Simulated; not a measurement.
# Sensitivity of the G0W0 gap of AlAs (honeycomb monolayer)

A base run on AlAs (honeycomb monolayer), then changed inputs.

Calculated with an electronic-structure code; G0W0 on PBE, plane waves, PAW; PAW set soft_1.

Most raw output is cut from this account.

In doubt: GW ran without a cut-off Coulomb interaction for the vacuum (step 4), so the values of those runs are not to be relied on.

**1. Starting point**

The cell holds 2 atoms: 1 Al and 1 As. Cell: a = 4.057 Å, b = 4.057 Å, c = 24.100 Å, α = 90.0°, β = 90.0°, γ = 120.0°. Vacuum lies along c.

The structure was relaxed with PBE. The runs that relaxed it are not among those shown. The Coulomb interaction is cut off across the vacuum.

**2. The base run: 3×3×1 mesh, 309 empty bands, screening to 54 eV, PAW set soft_1 files**

G0W0 replaces the xc potential by the self-energy, built once from these orbitals. Only a window of levels is corrected, while the sums run over the empty bands that the input names. This step takes PAW set soft_1 files.

The input, input.yaml:

```yaml
crystal:
  lattice:
    - [4.0571401681, 0.0, 0.0]
    - [-2.0285700841, 3.5135864523, 0.0]
    - [0.0, 0.0, 24.1]
  atoms:
    - { symbol: Al, position: [0.3333333333, 0.6666666667, 0.4909460612] }
    - { symbol: As, position: [0.6666666667, 0.3333333333, 0.5090539388] }
  periodic: [true, true, false]
kpoints:
  mp_grid: { grid: [3, 3, 1] }
hamiltonian:
  xc: pbe
  pseudopotentials: { kind: paw, paw: { folder: soft_1 } }
scf:
  occupations: { method: fixed }
gw:
  n_empty_bands: 309
  ecut_chi: 54.0
  qp_bands: [v2, c2]
  qp_kpoints: band_edges
  screening: { model: contour_deformation }
```

The run is started by

```bash
> dft run input.yaml --threads 8 --pin off --max-ram 17510MiB --backend cpu --events-out ev --progress --plain --runs-dir out
```

Wall time 18 s (8 threads of Arm Neoverse V1, shared host); peak memory 2 GiB.

This step gave:

```
bands summed                                 : 318
plane waves in the screening matrix          : 335
q-points in the mesh                         : 9
G0W0 gap on the mesh                         : 2.815 eV
k of the valence top                         : 0.3333, 0.3333, 0
k of the conduction bottom                   : 0, 0, 0
starting gap on the mesh                     : 1.684 eV
Z at the valence top                         : 0.6981
Z at the conduction bottom                   : 0.7170
least direct G0W0 gap on the computed points : 2.950 eV
```

The gap on the mesh goes from 1.68 eV to 2.81 eV, a correction of +1.13 eV. Between the two edge states, bare exchange in place of the xc potential would open the gap by 6.30 eV, and correlation takes back 5.17 eV.

**3. Variant: taller cell**

The cell differs from the one that the last finished run ended in (c 24.100 → 36.100 Å).

input.yaml, the sections that differ from step 2:

```yaml
crystal:
  lattice:
    - [4.0571401681, 0.0, 0.0]
    - [-2.0285700841, 3.5135864523, 0.0]
    - [0.0, 0.0, 36.1]
  atoms:
    - { symbol: Al, position: [0.3333333333, 0.6666666667, 0.4939556808] }
    - { symbol: As, position: [0.6666666667, 0.3333333333, 0.5060443192] }
  periodic: [true, true, false]
gw:
  n_empty_bands: 463
  ecut_chi: 54.0
  qp_bands: [v2, c2]
  qp_kpoints: band_edges
  screening: { model: contour_deformation }
# kpoints, hamiltonian, scf: as in step 2
```

Wall time 50 s (8 threads); peak memory 4.3 GiB; 5.9 min of CPU time.

The G0W0 gap on the mesh is 2.815 eV.

Against the base:

```
        setting  base  variant
    empty bands   309      463
cell height (Å)  24.1     36.1
```

```
                                    quantity  variant   base
                    starting gap on the mesh    1.684  1.684
                        G0W0 gap on the mesh    2.815  2.815
least direct G0W0 gap on the computed points    2.950  2.950
                        Z at the valence top    0.698  0.698
                  Z at the conduction bottom    0.717  0.717
```

**4. Variant: repeated sheets, Coulomb interaction not cut**

The cell differs from the one that the last finished run ended in (c 36.100 → 24.500 Å).

input.yaml, the sections that differ from step 3:

```yaml
crystal:
  lattice:
    - [4.0571401681, 0.0, 0.0]
    - [-2.0285700841, 3.5135864523, 0.0]
    - [0.0, 0.0, 24.5]
  atoms:
    - { symbol: Al, position: [0.3333333333, 0.6666666667, 0.4910938806] }
    - { symbol: As, position: [0.6666666667, 0.3333333333, 0.5089061194] }
  periodic: [true, true, true]
gw:
  n_empty_bands: 314
  ecut_chi: 54.0
  qp_bands: [v2, c2]
  qp_kpoints: band_edges
  screening: { model: contour_deformation }
# kpoints, hamiltonian, scf: as in step 3
```

The job ended after 18 s (8 threads; peak memory 2.1 GiB; 2 min of CPU time).

Against the base:

```
        setting               base  variant
    empty bands                309      314
cell height (Å)               24.1     24.5
Coulomb cut-off  across the vacuum     none
```

```
                                    quantity  variant   base
                    starting gap on the mesh    1.684  1.684
                        G0W0 gap on the mesh    2.778  2.815
least direct G0W0 gap on the computed points    2.923  2.950
                        Z at the valence top    0.697  0.698
                  Z at the conduction bottom    0.716  0.717
```

**5. What came out**

```
base                                         : 2.81 eV, 18 s
taller cell                                  : 2.82 eV, 50 s
repeated sheets, Coulomb interaction not cut : 2.78 eV, 18 s
```

In words: Taller cell: the gap moves by +0.0004 eV and the time by a factor of 2.8. The variant differs from the base in empty bands and cell height together, so the change can't be laid to one of them. Repeated sheets, Coulomb interaction not cut: the gap moves by −0.04 eV; such settings are too crude to quote. The variant differs from the base in empty bands, cell height and Coulomb cut-off together, so the change can't be laid to one of them. All runs here use a coarse mesh and modest cutoffs; they test settings and are not final values. The mesh in the plane is coarse for a sheet; gap and any exciton binding can still move on denser ones. The many-body steps are scalar-relativistic: spin-orbit coupling is not in them.

[Paths, hosts, dates, memory and timing lines, banners, echoed tables and standing remarks are left out of the program output.]

[Logs are printed without paths, hosts, clocks, repeated set-up lines and the standing remarks that a program may print on its own settings, such as how far it seeks lower states.]

[Runs of the session that timed out or met a known fault of the program may be left out.]

[Cells called generated may have been cut or substituted from an entry of the Crystallography Open Database or the Materials Project.]

[Hosts, paths, dates, database ids (printed as entryN), source tags and the programs' standing remarks are cut or masked in the printed files.]
